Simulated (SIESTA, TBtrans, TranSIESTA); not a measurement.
## Green-function transport: two Nb(100) faces with their outer planes 4.3 Å apart

Aim: the current through two Nb(100) faces with their outer planes 4.3 Å apart as the bias grows, with the potential solved under bias. The current runs along the third cell vector; the first and last atoms are layers of the leads.

Calculated with SIESTA 5.4.2, TranSIESTA 5.4.2 and TBtrans 5.4.2; PBE, numerical atomic orbitals (DZP), PseudoDojo norm-conserving files converted to PSML; Green functions with half-infinite leads, in the first sound run; inputs show where later runs differ.

**1. Set-up**

The cell holds 12 atoms: 12 Nb. Its edges and angles: a = 3.320 Å, b = 3.320 Å, c = 22.560 Å, α = 90.0°, β = 90.0°, γ = 90.0°. Regions: left electrode layer, 4 atoms (4 Nb); scattering region, 4 atoms (4 Nb); right electrode layer, 4 atoms (4 Nb). The structure's axis is c.

Structure file:

```xyz
12
Lattice="3.3200 0.0000 0.0000 0.0000 3.3200 0.0000 0.0000 0.0000 22.5600" Properties=species:S:1:pos:R:3 pbc="T T T"
Nb    0.0000    0.0000    0.8300
Nb    1.6600    1.6600    2.4900
Nb    0.0000    0.0000    4.1500
Nb    1.6600    1.6600    5.8100
Nb    0.0000    0.0000    7.4700
Nb    1.6600    1.6600    9.1300
Nb    0.0000    0.0000   13.4300
Nb    1.6600    1.6600   15.0900
Nb    0.0000    0.0000   16.7500
Nb    1.6600    1.6600   18.4100
Nb    0.0000    0.0000   20.0700
Nb    1.6600    1.6600   21.7300
```

**2. The electrode**

First the electrode alone: a periodic run of one principal layer, saved for the self-energies. Its Fermi level is the reference for all that follows.

The input, ELEC.fdf:

```
SystemLabel ELEC
NumberOfAtoms 4
NumberOfSpecies 1
%block ChemicalSpeciesLabel
  1 41 Nb
%endblock ChemicalSpeciesLabel
LatticeConstant 1.0 Ang
%block LatticeVectors
  3.320000 0.000000 0.000000
  0.000000 3.320000 0.000000
  0.000000 0.000000 6.640000
%endblock LatticeVectors
AtomicCoordinatesFormat Ang
%block AtomicCoordinatesAndAtomicSpecies
  0.000000 0.000000 0.830000 1
  1.660000 1.660000 2.490000 1
  0.000000 0.000000 4.150000 1
  1.660000 1.660000 5.810000 1
%endblock AtomicCoordinatesAndAtomicSpecies
XC.Functional GGA
XC.Authors PBE
PAO.BasisSize DZP
PAO.EnergyShift 0.01 Ry
PAO.SplitNorm 0.15
Mesh.Cutoff 300 Ry
ElectronicTemperature 300 K
Spin non-polarized
MaxSCFIterations 200
SCF.MustConverge true
SCF.DM.Tolerance 0.0001
SCF.H.Tolerance 0.001 eV
SCF.Mixer.Method Pulay
SCF.Mixer.Weight 0.05
SCF.Mixer.History 10
WriteMullikenPop 1
%block kgrid.MonkhorstPack
  8 0 0 0.0
  0 8 0 0.0
  0 0 14 0.0
%endblock kgrid.MonkhorstPack
Diag.ParallelOverK true
TS.HS.Save true
TS.DE.Save true
```

On the command line:

```console
> OMP_NUM_THREADS=1 mpirun -n 4 siesta ELEC.fdf > main.lead.out
```

What it wrote:

```text
[set-up: chosen lines alone; mixer, timer, moment and ruler lines and repeats of a warning are left out throughout]
                           *  WELCOME TO SIESTA  *
reinit: Reading from file ELEC.fdf
reinit: System Label: ELEC
Semicore shell(s) with  8 electrons included in the valence for Nb
%block PAO.Basis                 # Define Basis set
# WARNING: This information might be incomplete!
Nb                    5                    # Species label, number of l-shells
 n=4   0   1                         # n, l, Nzeta
   3.051
   1.000
 n=5   0   2                         # n, l, Nzeta
   7.969      5.996
   1.000      1.000
 n=4   1   1                         # n, l, Nzeta
   3.497
   1.000
 n=5   1   1                         # n, l, Nzeta
   7.969
   1.000
 n=4   2   2                         # n, l, Nzeta
   6.142      4.248
   1.000      1.000
%endblock PAO.Basis
siesta: System type = bulk
initatomlists: Number of atoms, orbitals, and projectors:      4    76    72
redata: Spin configuration                          = none
redata: Mesh Cutoff                                 =   300.0000 Ry
redata: Max. number of SCF Iter                     =      200
Total number of electrons:    52.000000
siesta: k-grid: Number of k-points = 488
Attempting to read DM from file... Failed...
InitMesh: MESH = 36 x 36 x 72 = 93312
InitMesh: Mesh cutoff (required, used) =   300.000   324.961 Ry
[...]
iscf     Eharris(eV)        E_KS(eV)     FreeEng(eV)     dDmax    Ef(eV) dHmax(eV)
   scf:    1    -6754.070639    -6773.081475    -6773.093481  0.526254 -3.114716  5.686285
   scf:    2    -6774.182425    -6773.636657    -6773.648415  0.037986 -3.201738  5.223705
   scf:    3    -6778.350774    -6776.643032    -6776.654713  0.345090 -4.168446  0.108841
   scf:    4    -6776.640636    -6776.643887    -6776.656097  0.016405 -4.121318  0.179171
   scf:    5    -6776.647323    -6776.646011    -6776.658096  0.006923 -4.192911  0.007949
   scf:    6    -6776.646003    -6776.646008    -6776.658097  0.000390 -4.187787  0.004258
   scf:    7    -6776.646025    -6776.646017    -6776.658099  0.000296 -4.189107  0.000331
mix: Pulay -- inversion failed, > SVD [rank/size] 3 / 6
   scf:    8    -6776.646017    -6776.646017    -6776.658099  0.000004 -4.189087  0.000284
SCF Convergence by DM+H criterion
max |DM_out - DM_in|         :     0.0000039909
max |H_out - H_in|      (eV) :     0.0002842361
SCF cycle converged after 8 iterations
[...]
siesta: E_KS(eV) =            -6776.6460
[...]
Max    0.000000    constrained
[...]
siesta: Final energy (eV):
siesta:  Band Struct. =   -1416.635031
siesta:       Kinetic =    1967.028169
siesta:       Hartree =     814.526539
siesta:         Edftu =       0.000000
siesta:       Eso     =       0.000000
siesta:    Ext. field =       0.000000
siesta:         Exch. =   -1319.480680
siesta:         Corr. =     -99.450600
siesta:     Bulk bias =       0.000000
siesta:   Exch.-corr. =   -1418.931280
siesta:  Ion-electron =   -3940.577686
siesta:       Ion-ion =   -4198.691760
siesta:       Ekinion =       0.000000
siesta: D3 dispersion =       0.000000
siesta:         Total =   -6776.646017
siesta:         Fermi =      -4.189087
[...]
WARNING: BASIS_ENTHALPY and BASIS_HARRIS_ENTHALPY files are deprecated. They will be removed in future releases.
[...]
Mulliken Atomic Populations:
Atom #   charge [q] valence [e]  Species
     1     0.000000   13.000000  Nb
     2    -0.000000   13.000000  Nb
     3     0.000000   13.000000  Nb
     4    -0.000000   13.000000  Nb
--------------------
 Total     0.000000
[...]
Job completed
Job completed
```

It took 13 s on 4 MPI ranks of Arm Neoverse V1, shared host; peak memory 0.72 GiB.

This step gave:

| Property | Result |
| --- | --- |
| free energy | -6776.6581 eV |
| Fermi energy | -4.189 eV |
| orbitals | 76 |
| largest coupling past the next principal layer | 0 eV |

SIESTA lists orbital radii in bohr. The longest on the lead's atoms, 7.97 bohr, is 4.22 Å, so two such orbitals overlap up to 8.43 Å; the nearest atoms of layers two apart are 8.63 Å apart. The projectors of the pseudopotentials let the Hamiltonian reach a little farther than the overlap.

A principal layer may touch only the next one. The stored Hamiltonian has no element past the next layer.

**3. Self-consistent junction, 0 V, case first run**

This step: PBE, numerical atomic orbitals (DZP), PseudoDojo norm-conserving files converted to PSML; open system by non-equilibrium Green functions (TranSIESTA 5.4.2).

The scattering region is made self-consistent with the leads attached; the density comes from a contour in the complex plane, and the charge is free to flow in or out.

The input, DEV.fdf:

```
SystemLabel DEV
NumberOfAtoms 12
NumberOfSpecies 1
%block ChemicalSpeciesLabel
  1 41 Nb
%endblock ChemicalSpeciesLabel
LatticeConstant 1.0 Ang
%block LatticeVectors
  3.320000 0.000000 0.000000
  0.000000 3.320000 0.000000
  0.000000 0.000000 22.560000
%endblock LatticeVectors
AtomicCoordinatesFormat Ang
%block AtomicCoordinatesAndAtomicSpecies
  0.000000 0.000000 0.830000 1
  1.660000 1.660000 2.490000 1
  0.000000 0.000000 4.150000 1
  1.660000 1.660000 5.810000 1
  0.000000 0.000000 7.470000 1
  1.660000 1.660000 9.130000 1
  0.000000 0.000000 13.430000 1
  1.660000 1.660000 15.090000 1
  0.000000 0.000000 16.750000 1
  1.660000 1.660000 18.410000 1
  0.000000 0.000000 20.070000 1
  1.660000 1.660000 21.730000 1
%endblock AtomicCoordinatesAndAtomicSpecies
XC.Functional GGA
XC.Authors PBE
PAO.BasisSize DZP
PAO.EnergyShift 0.01 Ry
PAO.SplitNorm 0.15
Mesh.Cutoff 300 Ry
ElectronicTemperature 300 K
Spin non-polarized
MaxSCFIterations 200
SCF.MustConverge true
SCF.DM.Tolerance 0.002
SCF.H.Tolerance 0.03 eV
TS.SCF.DM.Tolerance 0.0001
TS.SCF.H.Tolerance 2.205e-04 Ry
SCF.Mixer.Method Pulay
SCF.Mixer.Weight 0.05
SCF.Mixer.History 10
WriteMullikenPop 1
%block kgrid.MonkhorstPack
  8 0 0 0.0
  0 8 0 0.0
  0 0 2 0.0
%endblock kgrid.MonkhorstPack
%block TS.Elecs
  Left
  Right
%endblock TS.Elecs
%block TS.Elec.Left
  HS ELEC.TSHS
  DM-init bulk
  chemical-potential Left
  semi-inf-direction -A3
  electrode-position 1
  bulk true
  Eta 0.0001 eV
  Out-of-core true
  tbt.Out-of-core false
%endblock TS.Elec.Left
%block TS.Elec.Right
  HS ELEC.TSHS
  DM-init bulk
  chemical-potential Right
  semi-inf-direction +A3
  electrode-position end -1
  bulk true
  Eta 0.0001 eV
  Out-of-core true
  tbt.Out-of-core false
%endblock TS.Elec.Right
%block TS.ChemPots
  Left
  Right
%endblock TS.ChemPots
%block TS.ChemPot.Left
  mu V/2
  contour.eq
    begin
      C-Left
      T-Left
    end
%endblock TS.ChemPot.Left
%block TS.Contour.C-Left
  part circle
  from -80.0 eV + V/2 to -10 kT + V/2
  points 40
  method g-legendre
%endblock TS.Contour.C-Left
%block TS.Contour.T-Left
  part tail
  from prev to inf
  points 10
  method g-fermi
%endblock TS.Contour.T-Left
%block TS.ChemPot.Right
  mu -V/2
  contour.eq
    begin
      C-Right
      T-Right
    end
%endblock TS.ChemPot.Right
%block TS.Contour.C-Right
  part circle
  from -80.0 eV - V/2 to -10 kT - V/2
  points 40
  method g-legendre
%endblock TS.Contour.C-Right
%block TS.Contour.T-Right
  part tail
  from prev to inf
  points 10
  method g-fermi
%endblock TS.Contour.T-Right
TS.Elecs.Neglect.Principal true
TS.Contours.Eq.Pole 2.5 eV
%block TS.Contours.nEq
  neq
%endblock TS.Contours.nEq
%block TS.Contour.nEq.neq
  part line
  from -|V|/2 - 5 kT to |V|/2 + 5 kT
  delta 0.02 eV
  method mid-rule
%endblock TS.Contour.nEq.neq
Diag.ParallelOverK true
SaveElectrostaticPotential true
DM.UseSaveDM true
SolutionMethod transiesta
TS.Voltage 0 eV
TS.SCF.dQ.Converge false
TS.Contours.nEq.Eta 0.005 eV
```

On the command line:

```console
> OMP_NUM_THREADS=1 mpirun -n 4 siesta DEV.fdf > main.scf0.out
```

What it wrote:

```text
[set-up: chosen lines alone; mixer, timer, moment and ruler lines and repeats of a warning are left out throughout]
                           *  WELCOME TO SIESTA  *
reinit: Reading from file DEV.fdf
reinit: System Label: DEV
Semicore shell(s) with  8 electrons included in the valence for Nb
# WARNING: This information might be incomplete!
siesta: System type = bulk
initatomlists: Number of atoms, orbitals, and projectors:     12   228   216
redata: Spin configuration                          = none
redata: Mesh Cutoff                                 =   300.0000 Ry
redata: Max. number of SCF Iter                     =      200
Total number of electrons:   156.000000
siesta: k-grid: Number of k-points = 77
Electrode: Left has very few k-points in the semi-infinite direction, at least 20 is recommended.
ts: Voltage                                         =    0.0000 Volts
ts: Electronic temperature                          =  300.000000 K
ts: Solution method                                 =    BTD
ts:           >> Electrodes <<
ts: >> Left
ts:   Semi-infinite direction for electrode         = negative wrt. E3
ts:   Chemical shift                                =    0.000000 eV
ts:   Electronic temperature                        =  300.000000 K
ts:   Bulk H, S in electrode region                 =    T
ts: >> Right
ts:   Semi-infinite direction for electrode         = positive wrt. E3
ts:   Chemical shift                                =    0.000000 eV
ts:   Electronic temperature                        =  300.000000 K
ts:   Bulk H, S in electrode region                 =    T
ts:            >> Residual contour <<
ts:    Number of poles                              =   16
ts:          >> Equilibrium contour <<
 Left principal cell is perfect!
 Right principal cell is perfect!
Attempting to read DM, EDM from TSDE file... Failed...
Attempting to read DM from file... Failed...
transiesta: Initialization run using siesta
InitMesh: MESH = 36 x 36 x 240 = 311040
InitMesh: Mesh cutoff (required, used) =   300.000   312.785 Ry
[...]
iscf     Eharris(eV)        E_KS(eV)     FreeEng(eV)     dDmax    Ef(eV) dHmax(eV)
   scf:    1   -20056.063068   -20246.191360   -20246.214838  0.601839 -2.903632 97.272577
   scf:    2   -14138.904818   -18477.165684   -18477.193131  1.047009 -4.754379488.463732
   scf:    3   -20292.968470   -20316.112678   -20316.140965  0.891364 -3.129246 12.230032
   scf:    4   -20314.451650   -20315.898318   -20315.923086  0.072733 -3.201314 22.892727
   scf:    5   -20326.015894   -20321.660227   -20321.679849  0.154425 -3.526918  9.504692
   scf:    6   -20325.769894   -20325.514404   -20325.557676  0.252673 -4.120534  8.516696
   scf:    7   -20277.438199   -20312.130535   -20312.156293  0.090090 -4.107140 41.739945
   scf:    8   -20279.828836   -20318.130358   -20318.186387  0.115753 -4.328431 31.596830
   scf:    9   -20134.087546   -20244.831348   -20244.893134  0.124112 -4.409154 99.080303
   scf:   10   -20341.044282   -20300.797771   -20300.856791  0.086233 -4.395656 56.847791
   scf:   11   -20329.089632   -20316.904708   -20316.960827  0.045795 -4.390956 35.324633
   scf:   12   -20323.055077   -20320.148606   -20320.202829  0.012707 -4.386703 29.036875
   scf:   13   -20328.630042   -20326.254931   -20326.299633  0.032827 -4.345834  7.087979
   scf:   14   -20326.290580   -20326.590001   -20326.630554  0.013209 -4.325803  2.169805
   scf:   15   -20326.604489   -20326.597484   -20326.638140  0.001226 -4.331204  1.987630
   scf:   16   -20325.077697   -20326.186357   -20326.231439  0.014235 -4.350258  7.558684
   scf:   17   -20326.213400   -20326.200112   -20326.245143  0.003810 -4.364406  7.437838
   scf:   18   -20326.338819   -20326.271039   -20326.315709  0.001101 -4.367121  6.802595
   scf:   19   -20326.728533   -20326.546159   -20326.589123  0.005060 -4.362728  3.317778
   scf:   20   -20326.652469   -20326.633052   -20326.674610  0.004369 -4.360435  0.349194
   scf:   21   -20326.609103   -20326.627956   -20326.668904  0.002405 -4.359874  0.962619
   scf:   22   -20326.630467   -20326.634251   -20326.675710  0.001670 -4.364384  0.186237
   scf:   23   -20326.634737   -20326.634519   -20326.675937  0.000888 -4.365362  0.151574
   scf:   24   -20326.634864   -20326.634852   -20326.676150  0.000790 -4.364996  0.053614
[... further lines left out ...]
ts-q:    50.258    50.250     1.782    50.250     1.781  0.713E-01
ts-scf:   17   -25915.736054   -25916.138705   -25916.138705  0.005854 -4.366398  0.995079
ts-q:    50.242    50.250     1.777    50.250     1.776  0.456E-01
ts-scf:   18   -25915.388914   -25915.764740   -25915.764740  0.002085 -4.366398  0.705513
ts-q:    50.225    50.250     1.772    50.250     1.773  0.200E-01
ts-scf:   19   -25914.915312   -25915.343287   -25915.343287  0.002246 -4.366398  0.363515
ts-q:    50.190    50.250     1.767    50.250     1.767 -0.264E-01
ts-scf:   20   -25914.290052   -25914.831808   -25914.831808  0.003957 -4.366398  0.256566
ts-q:    50.228    50.250     1.775    50.250     1.775  0.282E-01
ts-scf:   21   -25916.069558   -25915.450511   -25915.450511  0.004024 -4.366398  0.455016
ts-q:    50.201    50.250     1.770    50.250     1.770 -0.962E-02
ts-scf:   22   -25914.619485   -25915.044628   -25915.044628  0.003111 -4.366398  0.035911
ts-q:    50.202    50.250     1.770    50.250     1.770 -0.803E-02
ts-scf:   23   -25915.107525   -25915.075759   -25915.075759  0.000443 -4.366398  0.013789
ts-q:    50.203    50.250     1.770    50.250     1.770 -0.617E-02
ts-scf:   24   -25915.174295   -25915.124668   -25915.124668  0.000589 -4.366398  0.014302
ts-q:    50.202    50.250     1.770    50.250     1.770 -0.756E-02
ts-scf:   25   -25915.111726   -25915.118480   -25915.118480  0.000582 -4.366398  0.011032
ts-q:    50.203    50.250     1.770    50.250     1.770 -0.609E-02
ts-scf:   26   -25915.140746   -25915.129327   -25915.129327  0.000163 -4.366398  0.011278
ts-q:    50.202    50.250     1.770    50.250     1.770 -0.682E-02
ts-scf:   27   -25915.096119   -25915.112868   -25915.112868  0.000090 -4.366398  0.004249
ts-q:    50.202    50.250     1.770    50.250     1.770 -0.701E-02
ts-scf:   28   -25915.096031   -25915.104488   -25915.104488  0.000096 -4.366398  0.002155
SCF Convergence by DM+H criterion
max |DM_out - DM_in|         :     0.0000960103
max |H_out - H_in|      (eV) :     0.0021550159
     Q(TS) - Q(dev)          :    -0.0070133084
SCF cycle converged after 28 iterations
[...]
siesta: E_KS(eV) =           -20327.6088
[...]
Max    1.167772    constrained
[...]
Max    0.839933    constrained
[...]
transiesta: Charge distribution, target =    156.00000
Total charge                  [Q]  :    155.99299
Device                        [D]  :     50.20226
Left                          [E1] :    50.25029
Left                 / device [C1] :     1.77022
Right                         [E2] :    50.25029
Right                / device [C2] :     1.77022
Other                         [O]  :      1.74971
Excess charge                [dQ]  : -7.01331E-03
[...]
siesta: Final energy (eV):
siesta:  Band Struct. =   -4296.119984
siesta:       Kinetic =    5886.759222
siesta:       Hartree =    7495.992655
siesta:         Edftu =       0.000000
siesta:       Eso     =       0.000000
siesta:    Ext. field =       0.000000
siesta:         Exch. =   -3952.698561
siesta:         Corr. =    -296.777426
siesta:     Bulk bias =       0.000000
siesta:   Exch.-corr. =   -4249.475988
siesta:  Ion-electron =  -21968.184264
siesta:       Ion-ion =   -7492.700455
siesta:       Ekinion =       0.000000
siesta: D3 dispersion =       0.000000
siesta:         Total =  -20327.608830
ts:         E-dN  =       0.000000
ts:     Band Stru =   -1474.858498
ts:       Kinetic =    1970.611877
ts:      Ion-elec =  -23639.532577
ts:         Total =  -25915.104488
siesta:         Fermi =      -4.366398
siesta: Atomic forces (eV/Ang):
siesta:      1   -0.000000   -0.000000    0.000347
siesta:      2   -0.000001    0.000000   -0.115691
siesta:      3   -0.000009    0.000028   -0.027104
siesta:      4    0.000011   -0.000023    1.167772
siesta:      5   -0.000000   -0.000006    0.011871
siesta:      6   -0.000000    0.000001   -0.839731
siesta:      7   -0.000000    0.000001    0.839933
siesta:      8   -0.000000   -0.000006   -0.011962
siesta:      9    0.000011   -0.000023   -1.167708
siesta:     10   -0.000009    0.000028    0.027014
siesta:     11   -0.000001    0.000000    0.115665
siesta:     12   -0.000000   -0.000000   -0.000404
siesta: ----------------------------------------
siesta:    Tot   -0.000000    0.000000    0.000000
[...]
WARNING: BASIS_ENTHALPY and BASIS_HARRIS_ENTHALPY files are deprecated. They will be removed in future releases.
[...]
Mulliken Atomic Populations:
Atom #   charge [q] valence [e]  Species
     1     0.000039   12.999961  Nb
     2     0.001348   12.998652  Nb
     3     0.000372   12.999628  Nb
     4    -0.012013   13.012013  Nb
     5    -0.113402   13.113402  Nb
     6     0.127157   12.872843  Nb
     7     0.127163   12.872837  Nb
     8    -0.113393   13.113393  Nb
     9    -0.012014   13.012014  Nb
    10     0.000372   12.999628  Nb
    11     0.001348   12.998652  Nb
    12     0.000039   12.999961  Nb
--------------------
 Total     0.007013
[...]
Job completed
Job completed
```

Run time: 2.8 min. Hardware: 4 MPI ranks; peak memory 0.96 GiB.

This step gave:

```yaml
orbitals: 228
excess_charge_of_the_open_region: -0.00701 e
```

The open region is not held to a fixed charge; it ends 0.0070 electron under neutrality, which is small.

[end of part 1 of 3]

[Logs are printed without paths, hosts, clocks, repeated set-up lines and the standing remarks that a program may print on its own settings, such as how far it seeks lower states.]

[Hosts, paths, dates, database ids (printed as entryN), source tags and the programs' standing remarks are cut or masked in the printed files.]

[The hand estimate by Mott's formula is printed only where it lies within 25 % of the full integral.]
